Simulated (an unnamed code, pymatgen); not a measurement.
## Powder indexing, worked

Radiation: Co Kα (mean) X-rays, λ = 1.79026 Å. One phase. Its formula is Mg2CrCu2. Its calculated density is 4.73 g/cm³.

The pattern is calculated, not measured: kinematic powder X-ray diffraction, neutral independent atoms without anomalous dispersion, Lorentz-polarisation factor of an unpolarised beam without monochromator (pymatgen; isotropic B of 0.46 Å² (Cu), 0.5 Å² (Cr) and 0.87 Å² (Mg)). Listed are lines of intensity 1 or more between 0° and 80°.

2θ in degrees (relative intensity): 24.383 (4.3), 27.456 (77), 28.580 (27), 32.299 (1.8), 40.899 (1.0), 42.892 (49), 46.723 (9.4), 49.241 (21), 49.967 (19), 50.653 (100), 51.301 (34), 56.671 (18), 59.163 (17), 65.005 (4.0), 65.874 (22), 66.751 (3.0), 69.083 (1.0), 71.895 (4.5), 72.223 (1.8), 74.427 (11), 75.855 (1.2), 78.623 (6.0), 79.940 (12)

Q: What are the crystal system, the lattice parameters and the possible space groups?

A cell with orthorhombic axes accounts for every line: 1/d² = h²/a² + k²/b² + l²/c². Least squares over the listed lines gives 1/a² = 0.058465, 1/b² = 0.038086 and 1/c² = 0.017572 Å⁻².

| 2θ (°) | 1/d² obs | hkl | 1/d² calc |
| --- | --- | --- | --- |
| 24.383 | 0.05566 | 011 | 0.05566 |
| 27.456 | 0.07029 | 002 | 0.07029 |
| 28.580 | 0.07604 | 101 | 0.07604 |
| 32.299 | 0.09655 | 110 | 0.09655 |
| 40.899 | 0.15234 | 020 | 0.15234 |
| 42.892 | 0.16684 | 112 | 0.16684 |
| 46.723 | 0.19624 | 013 | 0.19623 |
| 49.241 | 0.21661 | 103 | 0.21661 |
| 49.967 | 0.22263 | 022 | 0.22263 |
| 50.653 | 0.22838 | 121 | 0.22838 |
| 51.301 | 0.23386 | 200 | 0.23386 |
| 56.671 | 0.28115 | 004 | 0.28115 |
| 59.163 | 0.30415 | 202 | 0.30415 |
| 65.005 | 0.36035 | 031 | 0.36034 |
| 65.874 | 0.36895 | 123 | 0.36896 |
| 66.751 | 0.37770 | 114 | 0.37770 |
| 69.083 | 0.40123 | 130 | 0.40124 |
| 71.895 | 0.43010 | 213 | 0.43010 |
| 72.223 | 0.43350 | 024 | 0.43350 |
| 74.427 | 0.45649 | 222 | 0.45649 |
| 75.855 | 0.47152 | 132 | 0.47153 |
| 78.623 | 0.50092 | 033 | 0.50092 |
| 79.940 | 0.51502 | 204 | 0.51501 |

Cell: a = 4.1357 Å, b = 5.1241 Å, c = 7.5438 Å; volume 159.9 Å³. The axes may be named in another order, which changes the symbols below.

All indices obey h+k+l=2n, so the lattice is body-centred (I). The space group sets no further condition on zones or rows. Absences alone leave I222, I2_12_12_1, I2mm, Im2m, Imm2 and Immm; intensities must choose among them.

Z = ρV/(1.6605 M) = 4.73 × 159.9/(1.6605 × 227.70) = 2.00, so Z = 2.

Structure used (Mg2CrCu2, Immm (no. 71)):

| site | atom | x | y | z |
| --- | --- | --- | --- | --- |
| 4h | Cu | 1/2 | 0.2694 | 0 |
| 2a | Cr | 0 | 0 | 0 |
| 4j | Mg | 0 | 1/2 | 0.1986 |

A made-up structure: cell and coordinates come from a PBEsol relaxation of a made-up starting structure.

What the underlying runs cost (Mg2CrCu2), all on 4 threads of Intel Xeon at 2.60GHz (Ice Lake), shared host:

| program | run | level | atoms | k-mesh | cutoff | wall time |
| --- | --- | --- | --- | --- | --- | --- |
| pymatgen | X-ray powder pattern | – | – | – | – | 1.3 s |
| unnamed code | cell relaxation | PBEsol, spin-polarised | 5 | 9×9×9 | 420 eV | 95 s |

[A formula made up here can match a known compound.]
